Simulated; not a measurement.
# Simulated STM of W2CS2 MXene, 2 layers, AB, part 2 of 2

Aim: Tersoff-Hamann images and vacuum spectra of W2CS2 MXene, 2 layers, AB.

Plane-wave DFT, PBE-D4, built-in PAW (the session's first sound run).

So far. Step 2 (Relaxation): The lattice constant a goes from 3.125 to 3.245 Å.

## (3) Band densities for the images (continued)

Band density in the ca plane at fractional y = 0.667, with atoms of S and W and C within 0.2 Å of it.

Ten even steps from '0' (0.00 Å⁻³) to '9' (0.17 Å⁻³), each cell a mean:
```
11111122210000123321364334531233210000000000
11111122210000123321364335631233210000000000
23431122100000012111332223431111100000000000
36963210000000000001122332210000000000000000
87778310000000000000012551100000000000000000
97679410000000000000011551000000000000000000
46974210000000000000122442110000000000000000
24531111100000011111332222321111100000000000
```
Columns run along c (16.0 Å, from fractional 0.37 to 0.88 of the cell), rows up along a (3.2 Å). Atoms in or near the plane, at fractional coordinates: W at (0.39, 0.33), C at (0.64, 0.33).

Band density in the ca plane at fractional y = 0.667, with atoms of S and W and C within 0.2 Å of it.

Ten even steps from '0' (0.00 Å⁻³) to '9' (0.22 Å⁻³), each cell a mean:
```
00000000000000000000112354222221134431000013
00000000000000000000112464222211134431000023
00000000000000000012332233222343223321000012
00000000000000000247874112224697432100000001
00000000000000001377464100138877841000000000
00000000000000001386253100138877941000000000
00000000000000000257874111234797431100000000
00000000000000000123442223222454222210000012
```
Columns run along c (16.0 Å, from fractional 0.04 to 0.56 of the cell), rows up along a (3.2 Å). Atoms in or near the plane, at fractional coordinates: S at (0.27, 0.33), W at (0.39, 0.33).

By hand: a state at energy E under a flat barrier decays with κ = 0.512 √(barrier in eV) Å⁻¹. For the window at +1.2 V the mean barrier is 5.06 − (+0.60) = 4.46 eV, so κ = 1.08 Å⁻¹ for states at the zone centre; the fit gives 1.21 Å⁻¹. It is larger, as for states with momentum along the surface, which decay faster.

Over the biases and setpoints the corrugation runs from 0.0070 to 0.31 Å.

## (4) Another functional: hamiltonian.xc = "lda"

This step: plane-wave DFT, LDA, built-in PAW; Tersoff-Hamann images, but for the change named below.

The geometry is kept and the functional is LDA; other changes against the main runs: but for the change named below files and no dispersion term, which doesn't act on the electrons.

The input, input.yaml:

```yaml
crystal:
  lattice:
    - [3.2447566951, 0.0, 0.0]
    - [-1.6223783475, 2.810041727, 0.0]
    - [0.0, 0.0, 31.1544986519]
  atoms:
    - { symbol: S, position: [0.3333333333, 0.6666666667, 0.2728337918] }
    - { symbol: W, position: [0.6666666667, 0.3333333333, 0.3248145608] }
    - { symbol: C, position: [0.0, 0.0, 0.3589607171] }
    - { symbol: W, position: [0.3333333333, 0.6666666667, 0.3931296907] }
    - { symbol: S, position: [0.6666666667, 0.3333333333, 0.4450537736] }
    - { symbol: S, position: [0.6666666667, 0.3333333333, 0.5549462264] }
    - { symbol: W, position: [0.0, 0.0, 0.6068703093] }
    - { symbol: C, position: [0.3333333333, 0.6666666667, 0.6410392829] }
    - { symbol: W, position: [0.6666666667, 0.3333333333, 0.6751854392] }
    - { symbol: S, position: [0.0, 0.0, 0.7271662082] }
kpoints:
  mp_grid: { grid: [24, 24, 1] }
hamiltonian:
  xc: lda
scf:
  occupations: { method: fermi_dirac, width: 0.05 }
  convergence: { dr2_threshold: 1.0e-09 }
  n_extra_bands: 18
efield:
  axis: 3
  dipole_correction: true
  ramp_position: 0.97
  ramp_width: 0.06
output:
  band_densities: [{ e_range: [-2.0, 0] }, { e_range: [0, 2.0] }]
  write_potential: true
  write_density: true
  volumetric_format: npy
```

Run with:

```console
$ dft run input.yaml --threads 4 --pin off --max-ram 6144MiB --backend cpu --events-out ev --progress --plain --runs-dir out
```

Elapsed: 41 s, on 4 threads of Arm Neoverse V1, shared host; peak memory 1.4 GiB; 2.7 min of CPU time.

This step gave:

```yaml
energy_at_zero_smearing: -44486.9913 eV
work_function_upper_face: 5.318 eV
dipole_along_the_normal: 3.29e-7 e·Å
decay_constant_at_minus_2_v: 1.375 Å⁻¹
decay_constant_at_plus_2_v: 1.142 Å⁻¹
```

Tip height over the top atom over a1 and a2. Constant current at the density 4.914e-05 e/Å^3, sample bias -2 V.

Values in Å, 12 rows by 16 columns, each cell a mean:
```
3.12 3.11 3.09 3.06 3.03 2.99 2.96 2.95 2.95 2.97 3.01 3.04 3.07 3.10 3.12 3.12
3.10 3.08 3.06 3.03 3.00 2.98 2.96 2.96 2.97 2.99 3.02 3.05 3.08 3.09 3.10 3.11
3.06 3.04 3.02 3.00 2.98 2.96 2.96 2.96 2.98 3.00 3.02 3.04 3.06 3.07 3.07 3.07
3.01 3.00 2.98 2.97 2.96 2.96 2.96 2.96 2.97 2.99 3.00 3.01 3.02 3.02 3.02 3.02
2.96 2.96 2.96 2.96 2.96 2.96 2.96 2.96 2.96 2.96 2.96 2.97 2.97 2.97 2.97 2.96
2.94 2.95 2.96 2.97 2.97 2.97 2.96 2.95 2.94 2.93 2.91 2.91 2.91 2.91 2.92 2.93
2.95 2.97 2.99 2.99 2.99 2.98 2.96 2.94 2.91 2.89 2.86 2.85 2.86 2.87 2.90 2.92
2.99 3.01 3.03 3.03 3.02 3.00 2.97 2.93 2.89 2.86 2.83 2.83 2.85 2.88 2.92 2.96
3.04 3.06 3.06 3.06 3.04 3.01 2.97 2.93 2.88 2.85 2.83 2.85 2.89 2.93 2.98 3.01
3.09 3.09 3.09 3.08 3.05 3.02 2.97 2.93 2.89 2.87 2.87 2.90 2.95 2.99 3.03 3.06
3.11 3.12 3.11 3.09 3.05 3.02 2.97 2.93 2.90 2.90 2.92 2.96 3.00 3.04 3.08 3.10
3.13 3.12 3.11 3.08 3.04 3.01 2.97 2.94 2.93 2.94 2.97 3.01 3.05 3.08 3.11 3.12
```
Columns: a1 from 0 to 0.958; rows upwards: a2 from 0 to 0.958.

Tip height over the top atom over a1 and a2. Constant current at the density 2.447e-04 e/Å^3, sample bias +2 V.

Values in Å, 12 rows by 16 columns, each cell a mean:
```
3.034 3.031 3.024 3.017 3.007 3.000 2.992 2.989 2.990 2.994 3.002 3.010 3.020 3.027 3.032 3.035
3.027 3.023 3.016 3.009 3.001 2.995 2.991 2.990 2.994 2.998 3.006 3.013 3.021 3.025 3.029 3.029
3.016 3.012 3.006 3.000 2.995 2.991 2.990 2.991 2.995 3.000 3.006 3.011 3.016 3.019 3.020 3.019
3.003 3.000 2.996 2.993 2.990 2.989 2.989 2.991 2.994 2.997 3.001 3.004 3.006 3.007 3.006 3.006
2.992 2.992 2.991 2.990 2.989 2.989 2.990 2.990 2.991 2.992 2.992 2.993 2.993 2.993 2.993 2.993
2.987 2.989 2.991 2.992 2.993 2.992 2.991 2.989 2.986 2.984 2.982 2.981 2.980 2.981 2.982 2.984
2.990 2.994 2.997 2.999 2.999 2.996 2.992 2.988 2.982 2.977 2.973 2.971 2.972 2.974 2.979 2.984
2.999 3.004 3.007 3.008 3.005 3.001 2.993 2.986 2.978 2.972 2.967 2.967 2.970 2.975 2.984 2.991
3.011 3.016 3.017 3.016 3.011 3.004 2.994 2.985 2.976 2.971 2.968 2.970 2.977 2.985 2.995 3.003
3.023 3.026 3.025 3.022 3.014 3.006 2.994 2.985 2.977 2.973 2.974 2.979 2.989 2.997 3.009 3.017
3.032 3.033 3.029 3.024 3.015 3.005 2.994 2.986 2.981 2.980 2.984 2.991 3.002 3.011 3.022 3.028
3.036 3.034 3.029 3.023 3.012 3.003 2.993 2.988 2.985 2.987 2.994 3.002 3.013 3.021 3.030 3.034
```
Columns: a1 from 0 to 0.958; rows upwards: a2 from 0 to 0.958.

The work function comes to 5.32 eV, +0.26 eV from the first level.

## (5) Another functional: hamiltonian.xc = "rpbe"

This step: plane-wave DFT, RPBE, built-in PAW; Tersoff-Hamann images, but for the change named below.

The geometry is kept and the functional is RPBE; other changes against the main runs: but for the change named below files and no dispersion term, which doesn't act on the electrons.

input.yaml: that of step 4 with these lines changed.

```diff
@@ -19,3 +19,3 @@
 hamiltonian:
-  xc: lda
+  xc: rpbe
 scf:
```

Elapsed: 41 s, on 4 threads; peak memory 1.4 GiB.

Numbers from this step:

```yaml
energy_at_zero_smearing: -45719.4243 eV
work_function_upper_face: 4.960 eV
dipole_along_the_normal: -3.32e-7 e·Å
decay_constant_at_minus_2_v: 1.315 Å⁻¹
decay_constant_at_plus_2_v: 1.082 Å⁻¹
```

Tip height over the top atom over a1 and a2. Constant current at the density 5.257e-05 e/Å^3, sample bias -2 V.

Ten even steps from '0' (2.83 Å) to '9' (3.13 Å):
```
999987765443344567789999
999887655444445567889999
998876654444445667889999
888766554444455667888999
877665544444455667788888
776655444444455667777777
665554444444455566667766
555444444444445555666665
444444444444444455555555
444444444444444444444444
334444444444333333333333
334444444443332222222223
344455554443322111111223
445555555443221100011223
455666655443211000011234
566666665543210000012345
677777765543210000123455
778887766543210001234566
888888766543211112345667
899988776543211123456778
999998776543222234567789
999998766543222345667899
999998765543333455678999
999988765443334456788999
```
Columns: a1 from 0 to 0.958; rows upwards: a2 from 0 to 0.958.

Tip height over the top atom over a1 and a2. Constant current at the density 2.907e-04 e/Å^3, sample bias +2 V.

Ten even steps from '_' (2.959 Å) to '@' (3.044 Å):
```
@@@@@@%%%%##**++==----::::----==++**##%%%%@@@@@@
@@@@@@%%##**++++==----::----==++++**##%%@@@@@@@@
@@%%%%####**++==----::::----==++**####%%%%@@@@@@
%%%%####**++==------::------==++**####%%%%%%%%%%
####****++====----::::----====++****####%%%%%%%%
****++++====----::::::----====++++****##########
++++++==------::::::::------==++++++************
======------::::::::::------======++++++++++++++
----------::::::::::::----------================
------::::::::::::::::::------------------------
::::::::------------::::::::::::::::::::::::::::
::::------------------::::::::..............::::
::--------====--------::::........____........::
----==============----::::....__________....::::
--==++++++++++++==----::....____________....::--
==++++******++++====--::....__________....::--==
++****####****++++==--::..____________..::--==++
**##########****++==--::..__________..::--==++**
##%%%%%%%%####**++==--::....____....::--==++**##
%%%%@@%%%%%%##**++==--::..........::--==++**##%%
@@@@@@@@%%%%##**++==--::........::--==++**##%%%%
@@@@@@@@%%%%##**++==--::::..::::--==++**##%%%%@@
@@@@@@@@%%%%##**++==--::::::::--==++**##%%%%@@@@
@@@@@@@@%%##**++==----::::::----==++**##%%@@@@@@
```
Columns: a1 from 0 to 0.958; rows upwards: a2 from 0 to 0.958.

The work function comes to 4.96 eV, -0.10 eV from the first level.

## (6) The same run with other settings

This step: plane-wave DFT, PBE-D4, built-in PAW; Tersoff-Hamann images.

A run with a changed input: it repeats the earlier run that gave the images with kpoints.mp_grid.grid from [24, 24, 1] to [6, 6, 1]; its output block differs too.

input.yaml: that of step 5 with these lines changed.

```diff
@@ -17,5 +17,6 @@
 kpoints:
-  mp_grid: { grid: [24, 24, 1] }
+  mp_grid: { grid: [6, 6, 1] }
 hamiltonian:
-  xc: rpbe
+  xc: pbe
+  dispersion: d4
 scf:
```

Run time: 4.5 s. Hardware: 4 threads; peak memory 0.71 GiB.

| quantity | this run | earlier run | difference |
| --- | --- | --- | --- |
| work function, upper face (eV) | 5.204 | 5.059 | 0.15 |
| decay constant at -2 V (Å⁻¹) | 1.476 | 1.331 | 0.14 |
| corrugation at -2 V, setpoint from 3 Å (Å) | 0.4238 | 0.3034 | 0.12 |
| decay constant at +2 V (Å⁻¹) | 1.099 | 1.100 | -0.0011 |
| corrugation at +2 V, setpoint from 3 Å (Å) | 0.07937 | 0.08314 | -0.0038 |

What moves beyond 0.01 in its unit (for the dipole 0.5 % and 5e-5 e·Å, for corrugations under 0.1 Å a tenth of their size): work function, upper face (+0.145 eV), decay constant at -2 V (+0.144 Å⁻¹) and corrugation at -2 V, setpoint from 3 Å (+0.12 Å).

The change shows in the results, which are not taken further.

## (7) A changed input: efield.amplitude = -0.2 and efield.ramp_width = 0.04

Another changed input: it repeats the earlier run that gave the images with efield.amplitude to -0.2 and efield.ramp_width from 0.06 to 0.04; its output block differs too.

input.yaml: that of step 6 with these lines changed.

```diff
@@ -17,3 +17,3 @@
 kpoints:
-  mp_grid: { grid: [6, 6, 1] }
+  mp_grid: { grid: [24, 24, 1] }
 hamiltonian:
@@ -29,3 +29,4 @@
   ramp_position: 0.97
-  ramp_width: 0.06
+  ramp_width: 0.04
+  amplitude: -0.2
 output:
```

Elapsed: 46 s, on 4 threads; peak memory 1.4 GiB; 3 min of CPU time.

This step gave:

* energy at zero smearing: -45656.3888 eV
* dipole along the normal: -0.1620 e·Å
* decay constant at -2 V: 1.248 Å⁻¹
* decay constant at +2 V: 1.003 Å⁻¹

Tip height over the top atom over a1 and a2. Constant current at the density 5.636e-05 e/Å^3, sample bias -2 V.

Ten even steps from '_' (2.83 Å) to '@' (3.13 Å):
```
@@@@@@@@%%####**++====----====++**####%%@@@@@@@@
@@@@@@%%%%##**++++==========++++**##%%%%@@@@@@@@
@@@@%%%%##****++============++****##%%%%@@@@@@@@
%%%%%%####**++++==========++++**####%%%%%%@@@@@@
%%####****++++============++++****####%%%%%%%%%%
####****++++==============++++****##############
****++++++================++++++********####****
++++++======================++++++++**********++
================================++++++++++++++++
================================================
----====================------------------------
----==================------::::::::::::::::::--
--======++++++++======----::::............::::--
====++++++++++++++====--::::....______....::::--
==++++********++++====--::....________....::--==
++******##******++++==--::..__________..::--==++
**############**++++==--::..________..::--==++++
####%%%%%%####****++==--::..______..::--==++****
%%%%%%%%%%%%##****++==--::........::--==++****##
%%@@@@@@%%%%####**++==--::......::--==++**####%%
@@@@@@@@@@%%####**++==--::::::::--==++**####%%@@
@@@@@@@@@@%%##****++==--::::::--==++****##%%@@@@
@@@@@@@@@@%%##**++++==--------==++++**##%%@@@@@@
@@@@@@@@%%%%##**++====------====++**##%%%%@@@@@@
```
Columns: a1 from 0 to 0.958; rows upwards: a2 from 0 to 0.958.

Tip height over the top atom over a1 and a2. Constant current at the density 3.166e-04 e/Å^3, sample bias +2 V.

Values in Å, 12 rows by 16 columns, each cell a mean:
```
3.040 3.037 3.029 3.021 3.009 2.999 2.990 2.986 2.987 2.992 3.002 3.013 3.024 3.032 3.038 3.040
3.032 3.027 3.019 3.011 3.000 2.993 2.987 2.986 2.990 2.997 3.008 3.016 3.025 3.030 3.034 3.035
3.019 3.014 3.007 2.999 2.991 2.987 2.985 2.986 2.992 2.998 3.007 3.013 3.020 3.023 3.024 3.023
3.004 3.000 2.994 2.990 2.985 2.984 2.984 2.986 2.991 2.996 3.001 3.005 3.008 3.010 3.009 3.008
2.990 2.989 2.987 2.985 2.984 2.985 2.985 2.986 2.988 2.989 2.991 2.992 2.993 2.993 2.993 2.992
2.984 2.986 2.987 2.989 2.989 2.989 2.987 2.985 2.983 2.981 2.979 2.978 2.978 2.978 2.979 2.981
2.987 2.992 2.996 2.997 2.997 2.995 2.990 2.985 2.978 2.973 2.968 2.966 2.967 2.970 2.975 2.980
2.999 3.004 3.009 3.009 3.006 3.001 2.992 2.984 2.974 2.967 2.962 2.962 2.965 2.971 2.981 2.989
3.014 3.019 3.021 3.020 3.013 3.006 2.994 2.984 2.972 2.966 2.963 2.965 2.973 2.983 2.996 3.005
3.028 3.031 3.030 3.026 3.018 3.008 2.994 2.984 2.973 2.969 2.970 2.976 2.988 2.999 3.012 3.021
3.038 3.038 3.035 3.029 3.019 3.008 2.994 2.984 2.977 2.976 2.981 2.990 3.004 3.015 3.026 3.033
3.041 3.040 3.035 3.027 3.015 3.005 2.992 2.985 2.981 2.984 2.993 3.003 3.017 3.026 3.035 3.040
```
Columns: a1 from 0 to 0.958; rows upwards: a2 from 0 to 0.958.

| quantity | this run | earlier run | difference |
| --- | --- | --- | --- |
| dipole along the normal (e·Å) | -0.1620 | 6.03e-9 | -0.16 |
| decay constant at -2 V (Å⁻¹) | 1.248 | 1.331 | -0.083 |
| corrugation at -2 V, setpoint from 3 Å (Å) | 0.3008 | 0.3034 | -0.0027 |
| decay constant at +2 V (Å⁻¹) | 1.003 | 1.100 | -0.097 |
| corrugation at +2 V, setpoint from 3 Å (Å) | 0.08134 | 0.08314 | -0.0018 |

The applied field differs between the two, so the dipoles differ in any case.

Besides the dipole, what moves beyond 0.01 in its unit (for the dipole 0.5 % and 5e-5 e·Å, for corrugations under 0.1 Å a tenth of their size): decay constant at +2 V (-0.0972 Å⁻¹) and decay constant at -2 V (-0.083 Å⁻¹).

## (8) Results

| Item | Value |
| --- | --- |
| work function | 5.06 eV |
| filled states, sample bias -1.2 V, setpoint the mean density at 3 Å | corrugation 0.22 Å, highest over S |
| filled states, sample bias -1.2 V, setpoint the mean density at 5 Å | corrugation 0.027 Å, highest over S |
| filled states, sample bias -2 V, setpoint the mean density at 3 Å | corrugation 0.30 Å, highest over S |
| filled states, sample bias -2 V, setpoint the mean density at 5 Å | corrugation 0.047 Å, highest over S |
| filled states, sample bias -2.8 V, setpoint the mean density at 3 Å | corrugation 0.31 Å, highest over S |
| filled states, sample bias -2.8 V, setpoint the mean density at 5 Å | corrugation 0.049 Å, highest over S |
| empty states, sample bias +1.2 V, setpoint the mean density at 3 Å | corrugation 0.100 Å, highest over S |
| empty states, sample bias +1.2 V, setpoint the mean density at 5 Å | corrugation 0.013 Å, highest over S |
| empty states, sample bias +2 V, setpoint the mean density at 3 Å | corrugation 0.083 Å, highest over S |
| empty states, sample bias +2 V, setpoint the mean density at 5 Å | corrugation 0.0070 Å, too flat to name a site |
| empty states, sample bias +2.8 V, setpoint the mean density at 3 Å | corrugation 0.071 Å, highest 1.9 Å off the nearest upper atom (S) |
| empty states, sample bias +2.8 V, setpoint the mean density at 5 Å | corrugation 0.013 Å, highest 1.9 Å off the nearest upper atom (S) |

What this shows: The bright spots lie over S in the filled states and over S or, by bias and height, over a site between the upper atoms in the empty states, with corrugations from 0.0070 to 0.31 Å. Between 3 and 5 Å the density falls as exp(−2κz) with κ from 1.08 to 1.38 Å⁻¹, so the current drops by a factor of 8.7 to 16 per ångström. The Tersoff-Hamann model takes an s-wave tip and leaves out forces between tip and sample. The main runs have no spin polarisation; a magnetic state could lie lower and would change these results. Spin-orbit coupling is left out, which matters for the bands of elements this heavy. The MXene's terminations sit over the metal atoms of its far layer; the site over carbon or nitrogen, which some compounds prefer, was not run.

[Logs are printed without paths, hosts, clocks, repeated set-up lines and the standing remarks that a program may print on its own settings, such as how far it seeks lower states.]

[Hosts, paths, dates, database ids (printed as entryN), source tags and the programs' standing remarks are cut or masked in the printed files.]
